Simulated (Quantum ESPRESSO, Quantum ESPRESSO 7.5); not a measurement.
## Ag(111): thickness series by an ASE script

How thick must a slab of Ag(111) be?

Program: Quantum ESPRESSO 7.5. Level of theory: plane-wave DFT, PBE, GBRV ultrasoft pseudopotentials. Results are calculated unless marked as measured.

**1. The structure**

The cell holds 8 atoms: 8 Ag. Its edges and angles: a = 2.892 Å, b = 2.892 Å, c = 31.530 Å, α = 90.0°, β = 90.0°, γ = 60.0°. It derives from Ag. Vacuum lies along c.

Structure file:

```
CELL_PARAMETERS angstrom
2.89207 0.00000 0.00000
1.44603 2.50460 0.00000
0.00000 0.00000 31.52954
ATOMIC_POSITIONS crystal
Ag 0.66667 0.66667 0.23787
Ag 0.00000 0.00000 0.31277
Ag 0.33333 0.33333 0.38766
Ag 0.66667 0.66667 0.46255
Ag 0.00000 0.00000 0.53745
Ag 0.33333 0.33333 0.61234
Ag 0.66667 0.66667 0.68723
Ag 0.00000 0.00000 0.76213
```

**2. Running the series**

ASE writes the inputs, starts pw.x and reads the results. Under ESM bc1 the zero of energy of a symmetric slab is the vacuum, so the work function is minus the Fermi level.

run.py

```python
import json
import numpy as np
from ase.build import fcc111
from ase.calculators.espresso import Espresso, EspressoProfile

profile = EspressoProfile(command='mpirun -n 4 pw.x -nk 4', pseudo_dir='../pseudo')
pseudopotentials = {'Ag': 'ag_pbe_v1.4.uspp.F.UPF'}
system = {'ecutwfc': 40, 'ecutrho': 200, 'occupations': 'smearing', 'smearing': 'mv', 'degauss': 0.02}


def calculator(name, kpts, **extra):
    data = dict(control=dict(tprnfor=True, verbosity='high', disk_io='none'),
                system=system | extra,
                electrons=dict(conv_thr=1e-07, mixing_beta=0.4, mixing_mode='local-TF',
                               electron_maxstep=100))
    return Espresso(profile=profile, directory=name, pseudopotentials=pseudopotentials, kpts=kpts, input_data=data)


def centre(atoms):
    z = atoms.positions[:, 2]
    atoms.positions[:, 2] -= (z.max() + z.min()) / 2  # ESM wants the slab about z = 0
    return atoms


rows = []
for n in [3, 4, 5, 6, 7, 8]:
    slab = centre(fcc111('Ag', size=(1, 1, n), a=4.09, vacuum=7.5, periodic=True))
    slab.set_initial_magnetic_moments([0.0] * n)
    slab.calc = calculator(f'n{n}', (12, 12, 1), assume_isolated='esm', esm_bc='bc1')
    energy = slab.get_potential_energy()
    work = -slab.calc.get_fermi_level()
    force = slab.get_forces()[-1, 2]
    rows.append([n, energy, work, force])
    print(f'{n} layers: E = {energy:.5f} eV, work function {work:.3f} eV, force on the top atom {force:+.3f} eV/A')

n, energy = np.array(rows)[:, :2].T
slope, offset = np.polyfit(n[1:], energy[1:], 1)
area = np.linalg.norm(np.cross(*slab.cell[:2]))
gamma = offset / (2 * area) * 16.0218
print(f'bulk energy from the slope {slope:.5f} eV an atom; unrelaxed surface energy {gamma:.3f} J/m^2')
json.dump(dict(rows=rows, slope=slope, gamma=gamma), open('result.json', 'w'))
```

Run with:

```console
OMP_NUM_THREADS=1 python run.py
```

The log of the run:

```text
3 layers: E = -12065.67545 eV, work function 4.562 eV, force on the top atom +0.136 eV/A
4 layers: E = -16087.83474 eV, work function 4.482 eV, force on the top atom +0.142 eV/A
5 layers: E = -20109.92313 eV, work function 4.485 eV, force on the top atom +0.174 eV/A
6 layers: E = -24132.05628 eV, work function 4.432 eV, force on the top atom +0.148 eV/A
7 layers: E = -28154.18037 eV, work function 4.488 eV, force on the top atom +0.172 eV/A
8 layers: E = -32176.27500 eV, work function 4.420 eV, force on the top atom +0.167 eV/A
bulk energy from the slope -4022.11378 eV an atom; unrelaxed surface energy 0.695 J/m^2
```

It took 15 min on 4 MPI ranks of Arm Neoverse V2, shared host; peak memory 0.91 GiB.

The input that ASE wrote for the first run, and its log:

```
&CONTROL
   verbosity        = 'high'
   tprnfor          = .true.
   disk_io          = 'none'
   pseudo_dir       = '../pseudo'
/
&SYSTEM
   ecutwfc          = 40
   ecutrho          = 200
   occupations      = 'smearing'
   degauss          = 0.02
   smearing         = 'mv'
   assume_isolated  = 'esm'
   esm_bc           = 'bc1'
   ntyp             = 1
   nat              = 3
   ibrav            = 0
/
&ELECTRONS
   electron_maxstep = 100
   conv_thr         = 1e-07
   mixing_mode      = 'local-TF'
   mixing_beta      = 0.4
/
&IONS
/
&CELL
/
&FCP
/
&RISM
/
ATOMIC_SPECIES
Ag 107.8682 ag_pbe_v1.4.uspp.F.UPF

K_POINTS automatic
12 12 1  0 0 0

CELL_PARAMETERS angstrom
2.89206673505298 0.00000000000000 0.00000000000000
1.44603336752649 2.50460326199580 0.00000000000000
0.00000000000000 0.00000000000000 19.72272520197113

ATOMIC_POSITIONS angstrom
Ag 1.4460333675 0.8348677540 -2.3613626010  
Ag -0.0000000000 1.6697355080 0.0000000000  
Ag 0.0000000000 0.0000000000 2.3613626010
```

```text
Program PWSCF v.7.5 starts
[citation notice left out]

     Parallel version (MPI & OpenMP), running on       4 processor cores
     Number of MPI processes:                 4
     Threads/MPI process:                     1

     MPI processes distributed on     1 nodes
[... 1 line left out ...]

Warning: card &CELL ignored
Warning: card &FCP ignored
Warning: card &RISM ignored

     Current dimensions of program PWSCF are:
     Max number of different atomic species (ntypx) = 10
     Max number of k-points (npk) =  40000
     Max angular momentum in pseudopotentials (lmaxx) =  4
     Message from routine setup:
     using ibrav=0 with symmetry is DISCOURAGED, use correct ibrav instead

     K-points division:     npool     =       4
     Subspace diagonalization in iterative solution of the eigenvalue problem:
     a serial algorithm will be used

     G-vector sticks info
     --------------------
     sticks:   dense  smooth     PW     G-vecs:    dense   smooth      PW
     Sum         421     313    109                46163    32611    6085

     Using Slab Decomposition

     bravais-lattice index     =            0
     lattice parameter (alat)  =       5.4652  a.u.
     unit-cell volume          =     964.0749 (a.u.)^3
     number of atoms/cell      =            3
     number of atomic types    =            1
     number of electrons       =        57.00
     number of Kohn-Sham states=           35
     kinetic-energy cutoff     =      40.0000  Ry
     charge density cutoff     =     200.0000  Ry
     scf convergence threshold =      1.0E-07
     mixing beta               =       0.4000
     number of iterations used =            8  local-TF  mixing
     Exchange-correlation=  SLA  PW   PBX  PBC
                           (   1   4   3   4   0   0   0)

     Effective Screening Medium Method
     =================================
     Boundary Conditions: Vacuum-Slab-Vacuum
     total charge in unit cell        =   0.0000
     grid points for fit at edges     =        4

[... 10 lines left out ...]
     PseudoPot. # 1 for Ag read from file:
     ../pseudo/ag_pbe_v1.4.uspp.F.UPF
     Pseudo is Ultrasoft + core correction, Zval = 19.0
     Generated by new atomic code, or converted to UPF format
     Using radial grid of  887 points,  6 beta functions with:
                l(1) =   0
                l(2) =   0
                l(3) =   1
                l(4) =   1
                l(5) =   2
                l(6) =   2
     Q(r) pseudized with  6 coefficients,  rinner =    1.300   1.300   1.300
                                                       1.300   1.300

     atomic species   valence    mass     pseudopotential
     Ag               19.00   107.86820     Ag( 1.00)

     12 Sym. Ops., with inversion, found ( 6 have fractional translation)

                                    s                        frac. trans.

      isym =  1     identity

[... 580 lines left out ...]

     occupation numbers
     1.0000   1.0000   1.0000   1.0000   1.0000   1.0000   1.0000   1.0000
     1.0000   1.0000   1.0000   1.0000   1.0000   1.0000   1.0000   1.0000
     1.0000   1.0000   1.0000   1.0000   1.0000   1.0000   1.0000   1.0000
     1.0000   1.0000   1.0000   1.0000   1.0000   1.0000   0.0038   0.0000
     0.0000   0.0000   0.0000

[... 216 lines left out ...]

     the Fermi energy is    -4.5621 ev

!    total energy              =    -886.81086605 Ry
     estimated scf accuracy    <       0.00000006 Ry
     smearing contrib. (-TS)   =      -0.00054359 Ry
     internal energy E=F+TS    =    -886.81032246 Ry

     The total energy is F=E-TS. E is the sum of the following terms:
     one-electron contribution =    6367.47547119 Ry
     hartree contribution      =   -3200.00650506 Ry
     xc contribution           =     -86.88811793 Ry
     ewald contribution        =   -3967.39117066 Ry

     convergence has been achieved in  26 iterations

     negative rho (up, down):  2.129E-03 0.000E+00

     Forces acting on atoms (cartesian axes, Ry/au):

     atom    1 type  1   force =     0.00000000    0.00000000   -0.00529205
     atom    2 type  1   force =     0.00000000   -0.00000000    0.00000000
     atom    3 type  1   force =     0.00000000    0.00000000    0.00529205
     The non-local contrib.  to forces
     atom    1 type  1   force =     0.00000000    0.00000000   -0.13403267
     atom    2 type  1   force =     0.00000000    0.00000000    0.00000000
     atom    3 type  1   force =     0.00000000    0.00000000    0.13403267
     The ionic contribution  to forces
     atom    1 type  1   force =     0.00000000    0.00000000 -349.37535437
     atom    2 type  1   force =    -0.00000000   -0.00000000    0.00000000
     atom    3 type  1   force =    -0.00000000    0.00000000  349.37535437
     The local contribution  to forces
     atom    1 type  1   force =     0.00000001   -0.00000000  349.50387675
     atom    2 type  1   force =    -0.00000001   -0.00000000    0.00008458
     atom    3 type  1   force =    -0.00000001    0.00000000 -349.50370759
     The core correction contribution to forces
     atom    1 type  1   force =     0.00000000   -0.00000000    0.00104009
     atom    2 type  1   force =    -0.00000000   -0.00000000    0.00000000
     atom    3 type  1   force =    -0.00000000    0.00000000   -0.00104009
     The Hubbard contrib.    to forces
     atom    1 type  1   force =     0.00000000    0.00000000    0.00000000
     atom    2 type  1   force =     0.00000000    0.00000000    0.00000000
     atom    3 type  1   force =     0.00000000    0.00000000    0.00000000
     The SCF correction term to forces
     atom    1 type  1   force =     0.00000000   -0.00000000   -0.00073733
     atom    2 type  1   force =     0.00000001   -0.00000001   -0.00000008
     atom    3 type  1   force =     0.00000001   -0.00000000    0.00073719

     Total force =     0.007484     Total SCF correction =     0.001043
     SCF correction compared to forces is large: reduce conv_thr to get better values
     Message from routine punch:
     Nothing written, as per user request (disk_io='none')

[... 1 line left out ...]

[... 1 line left out ...]

[... 1 line left out ...]

[... 3 lines left out ...]

[... 1 line left out ...]

[... 2 lines left out ...]

[... 1 line left out ...]

[... 1 line left out ...]

=------------------------------------------------------------------------------=
   JOB DONE.
=------------------------------------------------------------------------------=
```

Numbers from this step:

| Property | Result |
| --- | --- |
| surface energy | 0.6954 J/m² |
| work function of the thickest slab | 4.420 eV |

The work function by layers:

```tsv
layers	work function (eV)
3.00	4.56
4.00	4.48
5.00	4.49
6.00	4.43
7.00	4.49
8.00	4.42
```

The force on the top atom along the normal by layers:

```tsv
layers	force on the top atom along the normal (eV/Å)
3.00	0.136
4.00	0.142
5.00	0.174
6.00	0.148
7.00	0.172
8.00	0.167
```

The energy less the bulk line's slope by layers:

```tsv
layers	energy less the bulk line's slope (meV)
3.00	666
4.00	620
5.00	646
6.00	626
7.00	616
8.00	635
```

**3. The script: PBE, SSSP efficiency**

Level of this step: plane-wave DFT, PBE, SSSP efficiency pseudopotentials (Quantum ESPRESSO 7.5).

run.py is the input of step 2 with these lines changed:

```diff
@@ -6,4 +6,4 @@
 profile = EspressoProfile(command='mpirun -n 4 pw.x -nk 4', pseudo_dir='../pseudo')
-pseudopotentials = {'Ag': 'ag_pbe_v1.4.uspp.F.UPF'}
-system = {'ecutwfc': 40, 'ecutrho': 200, 'occupations': 'smearing', 'smearing': 'mv', 'degauss': 0.02}
+pseudopotentials = {'Ag': 'Ag_ONCV_PBE-1.0.oncvpsp.upf'}
+system = {'ecutwfc': 45, 'ecutrho': 360, 'occupations': 'smearing', 'smearing': 'mv', 'degauss': 0.02}
```

Run with:

```console
OMP_NUM_THREADS=1 python run.py
```

The log of the run:

```text
3 layers: E = -11727.17515 eV, work function 4.535 eV, force on the top atom +0.129 eV/A
4 layers: E = -15636.50618 eV, work function 4.455 eV, force on the top atom +0.133 eV/A
5 layers: E = -19545.76626 eV, work function 4.455 eV, force on the top atom +0.163 eV/A
6 layers: E = -23455.07163 eV, work function 4.403 eV, force on the top atom +0.130 eV/A
7 layers: E = -27364.36720 eV, work function 4.460 eV, force on the top atom +0.162 eV/A
8 layers: E = -31273.63418 eV, work function 4.393 eV, force on the top atom +0.146 eV/A
bulk energy from the slope -3909.28569 eV an atom; unrelaxed surface energy 0.713 J/m^2
```

It took 14 min on 4 MPI ranks; peak memory 1.1 GiB.

Numbers from this step:

```
surface energy                     : 0.7134 J/m²
work function of the thickest slab : 4.393 eV
```

Work function against layers:

```tsv
layers	work function (eV)
3.00	4.53
4.00	4.45
5.00	4.45
6.00	4.40
7.00	4.46
8.00	4.39
```

The force on the top atom along the normal by layers:

```tsv
layers	force on the top atom along the normal (eV/Å)
3.00	0.129
4.00	0.133
5.00	0.163
6.00	0.130
7.00	0.162
8.00	0.146
```

Energy less the bulk line's slope against layers:

```tsv
layers	energy less the bulk line's slope (meV)
3.00	682
4.00	637
5.00	662
6.00	643
7.00	633
8.00	651
```

**4. The arithmetic**

γ = (E_N − N e_bulk)/(2A). The excess of the thickest slab is 0.635 eV and A = 7.243 Å²: 0.635/(2 × 7.243) × 16.02 = 0.70 J/m² (1 eV/Å² = 16.02 J/m²); the fit's intercept gives 0.70.

**5. Summary of results**

```yaml
work_function_of_the_thickest_slab_pbe_gbrv_ultrasoft: 4.42 eV
unrelaxed_surface_energy_pbe_gbrv_ultrasoft: 0.70 J/m²
work_function_of_the_thickest_slab_pbe_sssp_efficiency: 4.39 eV
unrelaxed_surface_energy_pbe_sssp_efficiency: 0.71 J/m²
```

**Reading.** The thickest slab gives a work function of 4.42 eV and the series an unrelaxed surface energy of 0.70 J/m² (PBE, GBRV ultrasoft). The work function swings by 0.14 eV over 3 to 8 layers and by 0.07 eV over the last step; confined states crossing the Fermi level and the finite mesh both contribute. So 8 layers don't yet hold the work function to 0.05 eV on this mesh. The force on the top atom of the thickest slab points outwards (0.17 eV/Å). The slabs are cut from the bulk at the tabulated lattice constant and not relaxed; the surface energy comes from a straight line through the energies of all but the thinnest slab.

[Logs are printed without paths, hosts, clocks, repeated set-up lines and the standing remarks that a program may print on its own settings, such as how far it seeks lower states.]

[Hosts, paths, dates, database ids (printed as entryN), source tags and the programs' standing remarks are cut or masked in the printed files.]

[Maps of the electrostatic potential energy from the unnamed code leave out the sawtooth potential of an applied field or a dipole correction, so their vacuum need not be flat; planar profiles and work functions include it.]
